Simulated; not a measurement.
# ZrPbO3 (model cell, started as cubic perovskite with Zr in the octahedra), mode at q = (-0.5, -0.5, -0.5) of 193.0i cm⁻¹, pattern of space group no. 74: energy from the parent against largest atomic shift, fitted and tested on a withheld row

System: ZrPbO3 (model cell, started as cubic perovskite with Zr in the octahedra), mode at q = (-0.5, -0.5, -0.5) of 193.0i cm⁻¹, pattern of space group no. 74, 2 Pb, 2 Zr and 6 O in the cell. Cell as run: a = 5.810, b = 5.810, c = 5.810 Å, angles 90.0, 60.0, 60.0°, 10 atoms. From the study “ZrPbO3 (model cell, started as cubic perovskite with Zr in the octahedra): following an unstable mode”.

Method: DFT LDA, scalar-relativistic, plane waves, PAW; PAW set soft_1. Settings shared by all rows: cutoff 420 eV. Each path keeps the symmetry of its pattern, so a lower phase may lie along a pattern not tried. Spin-orbit coupling is left out, which can matter for the heavy elements here. The starting cell was built on a prototype and not taken from a measurement, so the phase need not exist.

Results; the value marked ? is withheld:

```tsv
largest atomic shift (Å)	energy from the parent (meV/atom)
0	0.00
0.04	-0.70
0.08	-2.75
0.14	-8.12
0.22	?
0.32	-32.94
0.45	-44.78
0.6	-28.09
```

**Question.** What energy from the parent should the row at largest atomic shift = 0.22 Å hold? Fit a suitable law to the other rows.

**Law.** Measured from the parent, where it is zero, the energy is expanded in even powers of the amplitude, as for a mode whose two signs are alike. In symbols, E = c2 u² + c4 u⁴ + c6 u⁶, with energy from the parent in meV/atom.

**Fit.** Least squares on 6 rows gives c2 = -433.246, c4 = 1126.22 and c6 = -387.549.

```tsv
largest atomic shift (Å)	computed	fit	computed − fit
0.04	-0.70	-0.690	-0.010
0.08	-2.75	-2.727	-0.023
0.14	-8.12	-8.062	-0.058
0.32	-32.94	-32.971	0.031
0.45	-44.78	-44.768	-0.012
0.6	-28.09	-28.092	0.002
```

The quadratic term is negative, so the parent is unstable along this mode; the fit's minimum lies at u = 0.465 Å, 44.9 meV/atom down.

**Prediction.** At largest atomic shift = 0.22 Å the law predicts -18.375 meV/atom. The computed value is -18.43 meV/atom, 0.055 below the prediction (0.3 % of it). The row lies between fitted rows, so this is an interpolation. The miss is 1.9 times the rms residual of the fit, 0.029.

Wall times in the study that this comes from, which may hold more runs than are used here (LDA, ZrPbO3, cutoff 420 eV), all on 4 threads of Arm Neoverse V1, shared host:

| run | atoms | k-mesh | q-mesh | runs | wall time |
| --- | --- | --- | --- | --- | --- |
| SCF | 5 | 4×4×4 | – | 1 | 0.86 s |
| cell relaxation | 5 | 8×8×8 | – | 2 | 3.1 to 9.2 s each |
| DFPT phonons | 5 | 8×8×8 | – | 1 | 78 s |
| cell relaxation | 5 | 12×12×12 | – | 1 | 7.1 s |
| DFPT phonons | 5 | 12×12×12 | – | 1 | 3.5 min |
| DFPT phonons | 5 | 12×12×12 | 4×4×4 | 1 | 40 min |
| SCF | 10 | 8×8×8 | – | 23 | 3.5 to 18 s each |
| cell relaxation | 10 | 8×8×8 | – | 3 | 17 to 71 s each |
| DFPT phonons | 10 | 8×8×8 | – | 1 | 15 min |
| cell relaxation | 10 | 6×6×6 | – | 1 | 8.7 s |

[Logs are printed without paths, hosts, clocks, repeated set-up lines and the standing remarks that a program may print on its own settings, such as how far it seeks lower states.]

[Hosts, paths, dates, database ids (printed as entryN), source tags and the programs' standing remarks are cut or masked in the printed files.]
